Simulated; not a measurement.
# ZrN(001) slab, 2 layers: from the cell to its phonons

Aim: the vibrations of ZrN(001) slab, 2 layers, their spectra, and whether the structure is stable.

Main program and level: unnamed code; DFT PBEsol, scalar-relativistic, plane waves, PAW.

### 1. The structure

The cell holds 4 atoms: 2 N and 2 Zr. Its edges and angles: a = 3.239 Å, b = 3.239 Å, c = 15.290 Å, α = 90.0°, β = 90.0°, γ = 90.0°. Vacuum lies along c.

### 2. Rough relaxation

The start is far from rest, so a relaxation with loose tolerances brings it close first.

The program solves this slab on a cell height of its own, 28.4 Å, in place of the one typed.

The input, input.yaml:

```yaml
crystal:
  lattice:
    - [2.29, 2.29, 0.0]
    - [-2.29, 2.29, 0.0]
    - [0.0, 0.0, 15.29]
  atoms:
    - { symbol: "N", position: [0.5, 0.5, 0.425114] }
    - { symbol: "N", position: [0.0, 0.0, 0.574886] }
    - { symbol: Zr, position: [0.0, 0.0, 0.425114] }
    - { symbol: Zr, position: [0.5, 0.5, 0.574886] }
  periodic: [true, true, false]
kpoints:
  mp_grid: { grid: [6, 6, 1] }
hamiltonian:
  xc: pbesol
scf:
  occupations: { method: gaussian, width: 0.1 }
output:
  forces: true
  stress: true
  eigenvalues: true
relax:
  adjacent_minimum: "off"
  f_tol: 0.05
  max_steps: 80
  cell: { stress_2d_tol: 0.02 }
```

Command:

```bash
dft run input.yaml --threads 8 --pin off --max-ram 14336MiB --backend cpu --events-out ev --progress --plain --runs-dir out
```

Numbers of over 12 decimals in the logs are rounded to 6 here.

The log of the run:

```text
[...]
F+E_penalty+E_count = -9019.93026204 eV   max|allowed force component| = 1.867e-3 eV/Å   (the final SCF, on the basis selected at the relaxed cell)
  cell:  # Å, volume = 277.9126 Å³
    - [2.212752, 2.212752, 0.0]
    - [-2.212752, 2.212752, 0.0]
    - [0.0, 0.0, 28.38002776]
  atoms:
    - { symbol: N, position: [0.500000, 0.500000, 0.225755] }
    - { symbol: N, position: [0, 0, 0.313004] }
    - { symbol: Zr, position: [0, 0, 0.231725] }
    - { symbol: Zr, position: [0.500000, 0.500000, 0.307035] }
[key lines of the parts left out:]
SCF converged after 7 iterations
Free energy (F): -9019.930262 eV
Fermi energy:    -2.734908 eV
P = ½ c Tr σ = 0.0165 N/m
```

The job ended after 14 s (8 threads of Arm Neoverse V1, shared host; peak memory 0.67 GiB; 86 s of CPU time).

Relaxation path:

```tsv
step	energy less that of the first step (eV)	largest force component (eV/Å)	volume (Å³)
1	0.0000	1.4077	297.66
2	-0.0722	2.4399	272.63
3	-0.3276	0.1848	283.06
4	-0.3548	0.2673	280.29
5	-0.0109	1.2426	266.32
6	-0.3655	0.1473	278.41
7	-0.3669	0.0777	277.92
8	-0.3671	0.0218	278.22
9	-0.3672	0.0067	278.06
10	-0.3672	0.0002	278.09
11*	-0.3617	0.0003	278.09
12	-0.3618	0.0019	277.91
13*	-0.3618	0.0019	277.91
```

Relaxation steps marked * repeat the geometry before them on a plane-wave basis chosen anew for their cell, so energy and pressure can jump there. Relaxation step 5 was tried and not accepted.

Forces are held to the 16 operations that the run works with; a distortion that breaks them can't arise in this run.

```tsv
cell as run	before	after	change
a (Å)	3.239	3.129	-3.4 %
b (Å)	3.239	3.129	-3.4 %
```

The atoms that moved most (Å, along periodic axes as changes of fractional coordinates times the final cell, across vacuum about the mean position):

```tsv
atom	dx	dy	dz	length
N1	0.000	0.000	-0.093	0.093
N2	0.000	0.000	0.093	0.093
Zr3	0.000	0.000	0.076	0.076
Zr4	0.000	0.000	-0.076	0.076
```

The relaxed structure:

```cif
data_structure
_symmetry_space_group_name_H-M 'P 1'
_symmetry_Int_Tables_number 1
_cell_length_a 3.1293
_cell_length_b 3.1293
_cell_length_c 28.3800
_cell_angle_alpha 90.000
_cell_angle_beta 90.000
_cell_angle_gamma 90.000
_cell_volume 277.91
loop_
_atom_site_label
_atom_site_type_symbol
_atom_site_fract_x
_atom_site_fract_y
_atom_site_fract_z
_atom_site_occupancy
N1 N 0.50000 0.50000 0.22576 1
N2 N 0.00000 0.00000 0.31300 1
Zr3 Zr 0.00000 0.00000 0.23172 1
Zr4 Zr 0.50000 0.50000 0.30703 1
```

Numbers from this step:

```yaml
gap_on_the_k_mesh: 0 eV
area_per_atom: 2.448 Å²
```

The relaxation ends with a largest force component of 0.0019 eV/Å.

### 3. Relaxation

The cell and atoms are relaxed, since residual forces and stress would shift the frequencies.

The input, input.yaml:

```yaml
crystal:
  lattice:
    - [2.2127519201, 2.2127519201, 0.0]
    - [-2.2127519201, 2.2127519201, 0.0]
    - [0.0, 0.0, 28.38002776]
  atoms:
    - { symbol: "N", position: [0.5, 0.5, 0.2257552746] }
    - { symbol: "N", position: [0.0, 0.0, 0.3130038883] }
    - { symbol: Zr, position: [0.0, 0.0, 0.2317245089] }
    - { symbol: Zr, position: [0.5, 0.5, 0.307034654] }
  periodic: [true, true, false]
kpoints:
  mp_grid: { grid: [12, 12, 1] }
hamiltonian:
  xc: pbesol
scf:
  occupations: { method: gaussian, width: 0.1 }
output:
  forces: true
  stress: true
  eigenvalues: true
  write_density: true
  write_potential: true
  elf: true
  volumetric_format: npy
relax:
  adjacent_minimum: "off"
  f_tol: 0.005
  max_steps: 80
  cell: { stress_2d_tol: 0.02 }
```

The log of the run:

```text
[...]
Crystal: 4 atoms, lattice volume = 277.913 Å³
Basis set: ecut = 420 eV, 5455 PW (Γ), exchange–correlation on 48×48×384 points (8 copies of the dense FFT grid, shifted against one another)
Bands: 21, of which v1, the nominal top of the filled ones, is band 17 counted from 1 (16 counted from 0)
Symmetry: 16 space group operations
[...]
k-points: 28 of 144
[...]
SCF iter   1: F=—  HF=-9019.945979 eV  |F-HF|=—  |Δ(HF+E_count)|=         —  Δρ=3.69e-3  dr2=6.27e-2  ethr=1.77e-3  ⟨swp⟩=10.0  Hψ=4339  notcnv=0
[...]
SCF iter  10: F=-9019.938013 eV  HF=-9019.938013 eV  |F-HF|=9.09e-12  |Δ(HF+E_count)|=  6.91e-10  Δρ=4.31e-8  dr2=1.27e-11  ethr=1.00e-12  ⟨swp⟩=9.0  Hψ=4607  notcnv=0
SCF 1 converged in 10 iterations: F = -9019.938013 eV  dr2 = 1.27e-11
[...]
relax step   1: F+E_penalty+E_count = -9019.93801311 eV  Δ(F+E_penalty+E_count) = +0.000e0 eV  max|allowed force component| = 1.617e-1 eV/Å  Δτ_max = 0.0000 Å  P = +0.532 N/m  Ω = 277.913 Å³  fix = [c, alpha, beta]  reactions: c +0.000 N/m  (10 SCF iters, dr2 threshold 1.00e-7 eV, accepted)
Crystal: 4 atoms, lattice volume = 279.023 Å³
Basis set: ecut = 420 eV, 5479 PW (Γ), exchange–correlation on 48×48×384 points (8 copies of the dense FFT grid, shifted against one another)
[...]
SCF iter   7: F=-9019.942551 eV  HF=-9019.942551 eV  |F-HF|=4.22e-8  |Δ(HF+E_count)|=   1.09e-8  Δρ=1.95e-6  dr2=2.41e-8  ethr=1.18e-9  ⟨swp⟩=19.8  Hψ=7169  notcnv=0
SCF 2 converged in 7 iterations: F = -9019.942551 eV  dr2 = 2.41e-8
relax step   2: F+E_penalty+E_count = -9019.94255127 eV  Δ(F+E_penalty+E_count) = -4.538e-3 eV  max|allowed force component| = 5.868e-2 eV/Å  Δτ_max = 0.0187 Å  P = +0.015 N/m  Ω = 279.023 Å³  energy of the carried Pulay correction = -4.652e-4 eV  fix = [c, alpha, beta]  reactions: c +0.000 N/m  (7 SCF iters, dr2 threshold 4.00e-7 eV, accepted)
Crystal: 4 atoms, lattice volume = 279.038 Å³
[...]
SCF iter   6: F=-9019.942998 eV  HF=-9019.942998 eV  |F-HF|=2.90e-8  |Δ(HF+E_count)|=   1.47e-7  Δρ=2.72e-6  dr2=1.64e-7  ethr=6.33e-10  ⟨swp⟩=16.9  Hψ=7382  notcnv=0
SCF 3 converged in 6 iterations: F = -9019.942998 eV  dr2 = 1.64e-7
relax step   3: F+E_penalty+E_count = -9019.94299765 eV  Δ(F+E_penalty+E_count) = -4.464e-4 eV  max|allowed force component| = 3.614e-2 eV/Å  Δτ_max = 0.0103 Å  P = +0.217 N/m  Ω = 279.038 Å³  energy of the carried Pulay correction = -4.715e-4 eV  fix = [c, alpha, beta]  reactions: c +0.000 N/m  (6 SCF iters, dr2 threshold 2.15e-7 eV, accepted)
[...]
relax step   4: F+E_penalty+E_count = -9019.94293751 eV  Δ(F+E_penalty+E_count) = +6.014e-5 eV  max|allowed force component| = 2.393e-2 eV/Å  Δτ_max = 0.0033 Å  P = -0.083 N/m  Ω = 279.361 Å³  energy of the carried Pulay correction = -6.061e-4 eV  fix = [c, alpha, beta]  reactions: c +0.000 N/m  (6 SCF iters, dr2 threshold 8.16e-8 eV, accepted)
[...]
relax step   5: F+E_penalty+E_count = -9019.94303594 eV  Δ(F+E_penalty+E_count) = -9.842e-5 eV  max|allowed force component| = 6.248e-4 eV/Å  Δτ_max = 0.0016 Å  P = +0.000 N/m  Ω = 279.259 Å³  energy of the carried Pulay correction = -5.638e-4 eV  fix = [c, alpha, beta]  reactions: c +0.000 N/m  (6 SCF iters, dr2 threshold 3.58e-8 eV, accepted)
[...]
SCF iter   7: F=-9019.943593 eV  HF=-9019.943593 eV  |F-HF|=1.82e-11  |Δ(HF+E_count)|=  5.64e-11  Δρ=9.01e-9  dr2=9.21e-13  ethr=1.00e-12  ⟨swp⟩=13.8  Hψ=4403  notcnv=0
SCF 6 converged in 7 iterations: F = -9019.943593 eV  dr2 = 9.21e-13
relax step   6: F+E_penalty+E_count = -9019.94359258 eV  Δ(F+E_penalty+E_count) = -5.566e-4 eV  max|allowed force component| = 5.178e-4 eV/Å  Δτ_max = 0.0000 Å  P = +0.010 N/m  Ω = 279.259 Å³  fix = [c, alpha, beta]  reactions: c +0.000 N/m  stress off target by 1.05e-2 N/m on what of the cell is left free  SCF on the basis re-selected at this cell (its energy is not comparable with the rows above)  (7 SCF iters)
basis re-selected at this cell: Δ(F+E_penalty+E_count) = -5.566e-4 eV, ΔP = +0.010 N/m vs the last step (what re-selecting the basis moved, of the pressure what is left beyond the Pulay correction that the steps carried, after the strain that the cell walked since its last selection, with what the two solves' SCF thresholds leave and, on support functions, any second-order correction that the steps lacked; it is no m [...]
SCF converged after 7 iterations
Free energy (F): -9019.943593 eV
[...]
Internal energy: -9019.936002 eV  (E = F + TS)
E sigma→0 (E₀):  -9019.939798 eV
Entropy (-TS):   -0.007590 eV (-1.898 meV/atom)
Fermi energy:    -2.633272 eV
[...]
--- Forces (eV/Å), atoms counted from 1 ---
  atom   1  N      0.00000000     0.00000000    -0.00023815
  atom   2  N      0.00000000     0.00000000     0.00023815
  atom   3  Zr     0.00000000     0.00000000     0.00051779
  atom   4  Zr     0.00000000     0.00000000    -0.00051779
  max |Σ_I F_I| component: 1.08e-19 eV/Å
--- 2D stress c σ (N/m, compression-positive) ---
        0.010470       0.000000       0.000000
        0.000000       0.010470       0.000000
        0.000000       0.000000       0.000000
  P = ½ c Tr σ = 0.0105 N/m
--- Band table (eV; the first three rows and the last of 28) ---
  k-point 0: bands = [... 13 lower, -5.0479, -5.0479, -4.9833, -4.9833, -3.6739, -2.8930, -1.6604, -1.6604]
  k-point 1: bands = [... 13 lower, -5.5402, -5.3870, -5.2834, -4.5627, -3.2462, -2.8145, -1.7251, -1.5978]
  k-point 2: bands = [... 13 lower, -6.3389, -6.1101, -5.9629, -3.7796, -2.5843, -2.4138, -1.7731, -1.4123]
  k-point 27: bands = [... 13 lower, -6.0311, -6.0018, -6.0018, -4.6593, -4.6593, 0.2894, 0.2894, 0.8399]
--- Relaxed structure (5 steps of the walk, 5 accepted, 1 SCFs on fresh bases) ---
[...]
cell:  # Å, volume = 279.2595 Å³
    - [2.218107, 2.218107, 0.0]
    - [-2.218107, 2.218107, 0.0]
    - [0.0, 0.0, 28.38002776]
  atoms:
    - { symbol: N, position: [0.5, 0.5, 0.226744] }
    - { symbol: N, position: [0, 0, 0.312016] }
    - { symbol: Zr, position: [0, 0, 0.231833] }
    - { symbol: Zr, position: [0.5, 0.5, 0.306927] }
```

Wall time 14 s (8 threads); peak memory 0.75 GiB; 97 s of CPU time.

Step by step:

```tsv
step	energy less that of the first step (eV)	largest force component (eV/Å)	volume (Å³)
1	0.0000	0.1617	277.91
2	-0.0045	0.0587	279.02
3	-0.0050	0.0361	279.04
4	-0.0049	0.0239	279.36
5	-0.0050	0.0006	279.26
6*	-0.0056	0.0005	279.26
```

Relaxation steps marked * repeat the geometry before them on a plane-wave basis chosen anew for their cell, so energy and pressure can jump there.

Forces are held to the 16 operations that the run works with; a distortion that breaks them can't arise in this run.

```tsv
cell as run	before	after	change
a (Å)	3.129	3.137	+0.2 %
b (Å)	3.129	3.137	+0.2 %
```

The atoms that moved most (Å, along periodic axes as changes of fractional coordinates times the final cell, across vacuum about the mean position):

```tsv
atom	dx	dy	dz	length
N2	0.000	0.000	-0.028	0.028
N1	0.000	0.000	0.028	0.028
```

Final coordinates:

```cif
data_structure
_symmetry_space_group_name_H-M 'P 1'
_symmetry_Int_Tables_number 1
_cell_length_a 3.1369
_cell_length_b 3.1369
_cell_length_c 28.3800
_cell_angle_alpha 90.000
_cell_angle_beta 90.000
_cell_angle_gamma 90.000
_cell_volume 279.26
loop_
_atom_site_label
_atom_site_type_symbol
_atom_site_fract_x
_atom_site_fract_y
_atom_site_fract_z
_atom_site_occupancy
N1 N 0.50000 0.50000 0.22674 1
N2 N 0.00000 0.00000 0.31202 1
Zr3 Zr 0.00000 0.00000 0.23183 1
Zr4 Zr 0.50000 0.50000 0.30693 1
```

Numbers from this step:

```
area per atom : 2.46 Å²
```

Electrostatic potential energy in the ac plane at fractional y = 0.000, with atoms of N and Zr within 0.2 Å of it. With pseudopotentials it is smooth inside the atoms' cores, unlike the true potential.

Values in eV, 24 rows by 16 columns, each cell a mean:
```
  0   0   0   0   0   0   0   0   0   0   0   0   0   0   0   0
  0   0   0   0   0   0   0   0   0   0   0   0   0   0   0   0
  0   0   0   0   0   0   0   0   0   0   0   0   0   0   0   0
  0   0   0   0   0   0   0   0   0   0   0   0   0   0   0   0
  0   0   0   0   0   0   0   0   0   0   0   0   0   0   0   0
  0   0   0   0   0   0   0   0   0   0   0   0   0   0   0   0
  0   0   0   0   0   0   0   0   0   0   0   0   0   0   0   0
  0   0   0   0   0   0   0   0   0   0   0   0   0   0   0   0
  0   0   0   0   0   0   0   0   0   0   0   0   0   0   0   0
  0   0   0   0   0   0   0   0   0   0   0   0   0   0   0   0
  0   0   0   0   0   0   0   0   0   0   0   0   0   0   0   0
  0   0   0   0   0   0   0   0   0   0   0   0   0   0   0   0
  0   0   0   0   0   0   0   0   0   0   0   0   0   0   0   0
  0   0   0   0   0   0   0   0   0   0   0   0   0   0   0   0
  0   0   0   0   0   0   0   0   0   0   0   0   0   0   0   0
 -6  -5  -3  -1   0  -1  -1  -1  -1  -1  -1  -1   0  -1  -3  -5
-35 -35 -31 -18  -5  -3  -3  -4  -4  -4  -3  -3  -5 -18 -31 -35
-22 -21 -18 -14 -10  -6  -4  -3  -3  -3  -4  -6 -10 -14 -18 -21
-37 -37 -36 -35 -28 -15  -8  -5  -4  -5  -8 -15 -28 -35 -36 -37
-11 -11  -9  -7  -5  -3  -2  -1  -1  -1  -2  -3  -5  -7  -9 -11
 -1  -1  -1  -1   0   0   0   0   0   0   0   0   0  -1  -1  -1
  0   0   0   0   0   0   0   0   0   0   0   0   0   0   0   0
  0   0   0   0   0   0   0   0   0   0   0   0   0   0   0   0
  0   0   0   0   0   0   0   0   0   0   0   0   0   0   0   0
```
Columns run along a (3.1 Å; values clipped at the 3rd and 97th percentile), rows up along c (28.4 Å). Atoms in or near the plane, at fractional coordinates: N at (0.00, 0.31), Zr at (0.00, 0.23).

Valence density in the ac plane at fractional y = 0.000, with atoms of N and Zr within 0.2 Å of it. It is the smooth field of the valence electrons, not physical close to the nuclei.

Ten steps, logarithmic in the rise over the least value, from '0' (0.0 e/Å³) to '9' (3.5 e/Å³), each cell a mean:
```
0000000000000000
0000000000000000
0000000000000000
0000000000000000
0000000000000000
0000000000000000
0000000000000000
0000000000000000
0000000000000000
0000000000000000
0000000000000000
0000000000000000
0000000000000000
0000000000000000
0000000000000000
5554332222233455
9987654434456789
8776544333445677
9999754333457999
4443222111222344
0000000000000000
0000000000000000
0000000000000000
0000000000000000
```
Columns run along a (3.1 Å), rows up along c (28.4 Å). Atoms in or near the plane, at fractional coordinates: N at (0.00, 0.31), Zr at (0.00, 0.23).

ELF in the ac plane at fractional y = 0.000, with atoms of N and Zr within 0.2 Å of it. It is the smooth field of the valence electrons, not physical close to the nuclei.

Values, 24 rows by 16 columns, each cell a mean:
```
0.00 0.00 0.00 0.00 0.00 0.00 0.00 0.00 0.00 0.00 0.00 0.00 0.00 0.00 0.00 0.00
0.00 0.00 0.00 0.00 0.00 0.00 0.00 0.00 0.00 0.00 0.00 0.00 0.00 0.00 0.00 0.00
0.00 0.00 0.00 0.00 0.00 0.00 0.00 0.00 0.00 0.00 0.00 0.00 0.00 0.00 0.00 0.00
0.00 0.00 0.00 0.00 0.00 0.00 0.00 0.00 0.00 0.00 0.00 0.00 0.00 0.00 0.00 0.00
0.00 0.00 0.00 0.00 0.00 0.00 0.00 0.00 0.00 0.00 0.00 0.00 0.00 0.00 0.00 0.00
0.00 0.00 0.00 0.00 0.00 0.00 0.00 0.00 0.00 0.00 0.00 0.00 0.00 0.00 0.00 0.00
0.00 0.00 0.00 0.00 0.00 0.00 0.00 0.00 0.00 0.00 0.00 0.00 0.00 0.00 0.00 0.00
0.00 0.00 0.00 0.00 0.00 0.00 0.00 0.00 0.00 0.00 0.00 0.00 0.00 0.00 0.00 0.00
0.00 0.00 0.00 0.00 0.00 0.00 0.00 0.00 0.00 0.00 0.00 0.00 0.00 0.00 0.00 0.00
0.00 0.00 0.00 0.00 0.00 0.00 0.00 0.00 0.00 0.00 0.00 0.00 0.00 0.00 0.00 0.00
0.00 0.00 0.00 0.00 0.00 0.00 0.00 0.00 0.00 0.00 0.00 0.00 0.00 0.00 0.00 0.00
0.00 0.00 0.00 0.00 0.00 0.00 0.00 0.00 0.00 0.00 0.00 0.00 0.00 0.00 0.00 0.00
0.00 0.00 0.00 0.00 0.00 0.00 0.00 0.00 0.01 0.00 0.00 0.00 0.00 0.00 0.00 0.00
0.01 0.01 0.01 0.01 0.01 0.01 0.01 0.02 0.02 0.02 0.01 0.01 0.01 0.01 0.01 0.01
0.05 0.05 0.05 0.05 0.05 0.05 0.05 0.05 0.05 0.05 0.05 0.05 0.05 0.05 0.05 0.05
0.55 0.55 0.54 0.51 0.45 0.35 0.24 0.17 0.15 0.17 0.24 0.35 0.45 0.51 0.54 0.55
0.37 0.50 0.73 0.81 0.75 0.59 0.35 0.20 0.16 0.20 0.35 0.59 0.75 0.81 0.73 0.50
0.52 0.52 0.50 0.43 0.32 0.24 0.23 0.25 0.27 0.25 0.23 0.24 0.32 0.43 0.50 0.52
0.41 0.54 0.74 0.77 0.58 0.25 0.11 0.13 0.16 0.13 0.11 0.25 0.58 0.77 0.74 0.54
0.22 0.21 0.17 0.11 0.07 0.07 0.09 0.13 0.14 0.13 0.09 0.07 0.07 0.11 0.17 0.21
0.01 0.02 0.02 0.02 0.03 0.03 0.04 0.04 0.04 0.04 0.04 0.03 0.03 0.02 0.02 0.02
0.02 0.02 0.02 0.02 0.02 0.02 0.02 0.02 0.02 0.02 0.02 0.02 0.02 0.02 0.02 0.02
0.00 0.00 0.00 0.00 0.00 0.00 0.00 0.00 0.00 0.00 0.00 0.00 0.00 0.00 0.00 0.00
0.00 0.00 0.00 0.00 0.00 0.00 0.00 0.00 0.00 0.00 0.00 0.00 0.00 0.00 0.00 0.00
```
Columns run along a (3.1 Å), rows up along c (28.4 Å). Atoms in or near the plane, at fractional coordinates: N at (0.00, 0.31), Zr at (0.00, 0.23).

(Continued in part 2 of 3.)

[Logs are printed without paths, hosts, clocks, repeated set-up lines and the standing remarks that a program may print on its own settings, such as how far it seeks lower states.]

[Hosts, paths, dates, database ids (printed as entryN), source tags and the programs' standing remarks are cut or masked in the printed files.]
